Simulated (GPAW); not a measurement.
# 1T-CaI2 monolayer in an electric field, part 2 of 2

Aim: the dipole that a field along the normal induces in 1T-CaI2 monolayer.

GPAW 26.7.0; GPAW, PAW setups; layer in a repeated cell with vacuum, relaxation of atoms and in-plane cell (the session's first sound run).

So far, upper work function (eV): step 3 (the slab's potential) 4.29.

## (6) In a field

Input file run.py:

```python
import json
import numpy as np
from ase import Atoms
from gpaw import GPAW, PW
from gpaw.external import ConstantElectricField

slab = Atoms(
    ['I', 'Ca', 'I'],
    positions=[
        [2.27271, 1.31215, 7.00000],
        [0.00000, -0.00000, 8.76841],
        [0.00000, 2.62429, 10.53681]],
    cell=[[4.54542, 0.0, 0.0], [-2.27271, 3.93645, 0.0], [0.0, 0.0, 17.5368]],
    pbc=[True, True, False])

slab.calc = GPAW(mode=PW(400), xc='PBE', kpts={'size': (9, 9, 1), 'gamma': True},
                 occupations={'name': 'fermi-dirac', 'width': 0.05}, nbands='160%',
                 convergence={'density': 1e-05}, maxiter=200,
                 poissonsolver={'dipolelayer': 'xy'},
                 external=ConstantElectricField(-0.05, [0, 0, 1]),
                 symmetry={'tolerance': 1e-3}, txt='slab.txt')
result = {}
energy = slab.get_potential_energy()
fermi = slab.calc.get_fermi_level()
v = slab.calc.get_electrostatic_potential().mean((0, 1)) - fermi
n = slab.calc.get_pseudo_density().mean((0, 1))
L = slab.cell[2, 2]
z = np.arange(len(v)) * L / len(v)
low, high = slab.positions[:, 2].min(), slab.positions[:, 2].max()
below, above = np.interp([low - 4.8, high + 4.8], z, v)
slopes = [np.interp(x, z, np.gradient(v, z)) for x in (low - 4.8, high + 4.8)]
eps = np.array([[slab.calc.get_eigenvalues(k, s) for k in range(len(slab.calc.get_ibz_k_points()))]
                for s in range(slab.calc.get_number_of_spins())]) - fermi
top, bottom = eps[eps < 0].max(), eps[eps > 0].min()
dipole = slab.get_dipole_moment()[2]
print(f'energy {energy:.4f} eV, Fermi level {fermi:.4f} eV, dipole {dipole:.5f} e A')
print(f'potential 4.8 A off the faces, from the Fermi level: lower {below:.4f} eV, upper {above:.4f} eV')
print(f'slope of the potential there: lower {slopes[0]:.5f}, upper {slopes[1]:.5f} eV/A')
print(f'nearest levels on the mesh: {top:.4f} and {bottom:.4f} eV')
print('magnetic moment', round(slab.get_magnetic_moment(), 3))
result.update(energy=energy, fermi=fermi, dipole=dipole, below=below, above=above, slopes=slopes, edges=[top, bottom],
              z=z.tolist(), v=v.tolist(), n=n.tolist(), positions=slab.positions.tolist(),
              forces=slab.get_forces(apply_constraint=False).tolist(), moments=slab.get_magnetic_moments().tolist())
json.dump(result, open('result.json', 'w'))
```

On the command line:

```sh
$ OMP_NUM_THREADS=1 OPENBLAS_NUM_THREADS=1 python run.py
```

Run time: 40 s. Hardware: 1 thread of AMD EPYC 9R14 (Zen 4), shared host; peak memory 0.31 GiB.

## (7) In a field

run.py, as its differences from that of step 6:

```diff
@@ -19,3 +19,3 @@
                  poissonsolver={'dipolelayer': 'xy'},
-                 external=ConstantElectricField(-0.05, [0, 0, 1]),
+                 external=ConstantElectricField(0.05, [0, 0, 1]),
                  symmetry={'tolerance': 1e-3}, txt='slab.txt')
```

It took 40 s on 1 thread; peak memory 0.31 GiB.

## (8) In a field

run.py, as its differences from that of step 7:

```diff
@@ -19,3 +19,3 @@
                  poissonsolver={'dipolelayer': 'xy'},
-                 external=ConstantElectricField(0.05, [0, 0, 1]),
+                 external=ConstantElectricField(0.1, [0, 0, 1]),
                  symmetry={'tolerance': 1e-3}, txt='slab.txt')
```

The job ended after 40 s (1 thread; peak memory 0.31 GiB).

The dipole is now 0.0502 e Å, against 3.2e-4 in the run without a field.

## (9) In a field

run.py, as its differences from that of step 8:

```diff
@@ -19,3 +19,3 @@
                  poissonsolver={'dipolelayer': 'xy'},
-                 external=ConstantElectricField(0.1, [0, 0, 1]),
+                 external=ConstantElectricField(0.2, [0, 0, 1]),
                  symmetry={'tolerance': 1e-3}, txt='slab.txt')
```

Wall time 40 s (1 thread); peak memory 0.31 GiB.

The dipole is now 0.100 e Å, against 3.2e-4 in the run without a field.

## (10) Field on

run.py, as its differences from that of step 9:

```diff
@@ -19,3 +19,3 @@
                  poissonsolver={'dipolelayer': 'xy'},
-                 external=ConstantElectricField(0.2, [0, 0, 1]),
+                 external=ConstantElectricField(0.3, [0, 0, 1]),
                  symmetry={'tolerance': 1e-3}, txt='slab.txt')
```

The job ended after 43 s (1 thread; peak memory 0.31 GiB).

The dipole is now 0.151 e Å, against 3.2e-4 in the run without a field.

## (11) The series

The members are put on one axis.

This step: induced dipole against applied field (GPAW 26.7.0).

The dipole along the normal by field:

```
field (V/Å)  dipole along the normal (e·Å)
     -0.200                         -0.100
     -0.100                        -0.0502
     -0.050                        -0.0251
      0.000                         3.2e-4
      0.050                         0.0251
      0.100                         0.0502
      0.200                          0.100
      0.300                          0.151
```

## (12) Outcome

```
work function, both faces (Fermi level placed in the gap by the smearing)        : 4.29 eV
ionisation energy from the upper face (highest filled level on the mesh)         : 6.75 eV
electron affinity from the upper face (lowest empty Kohn-Sham level on the mesh) : 2.81 eV
dipole along the normal                                                          : 3.2e-4 e Å, near the numerical noise
induced dipole per field                                                         : 0.502 e Å per V/Å
out-of-plane polarisability per area, α/(ε0 A)                                   : 5.08 Å
```

**Reading.** The field induces 0.502 e Å per V/Å, a polarisable thickness α/(ε0 A) of 5.08 Å beside 3.54 Å between the outermost nuclei. A perfect conductor would give the distance between its two image planes; a dielectric of thickness t gives t(1 - 1/ε). The levels nearest the Fermi level on the mesh lie 3.94 eV apart, so the slab is gapped there: the smearing puts the Fermi level inside the gap, and from either face the ionisation energy is the work function plus 2.5 eV. Both are Kohn-Sham levels on the mesh, and semilocal gaps are too small, so the affinity tends to come out too large and the ionisation energy too small. The induced dipole is linear in the field over this range. With elements this heavy, spin-orbit coupling can move band edges by tenths of an eV. The small printed dipole stands for a step of -3.2 meV from the lower to the upper face, and the probes find -1.7 meV; values this small are near the numerical noise of both. The layer's cell and atoms come from the relaxation; spin-orbit coupling and temperature are left out.

[Logs are printed without paths, hosts, clocks, repeated set-up lines and the standing remarks that a program may print on its own settings, such as how far it seeks lower states.]

[Hosts, paths, dates, database ids (printed as entryN), source tags and the programs' standing remarks are cut or masked in the printed files.]
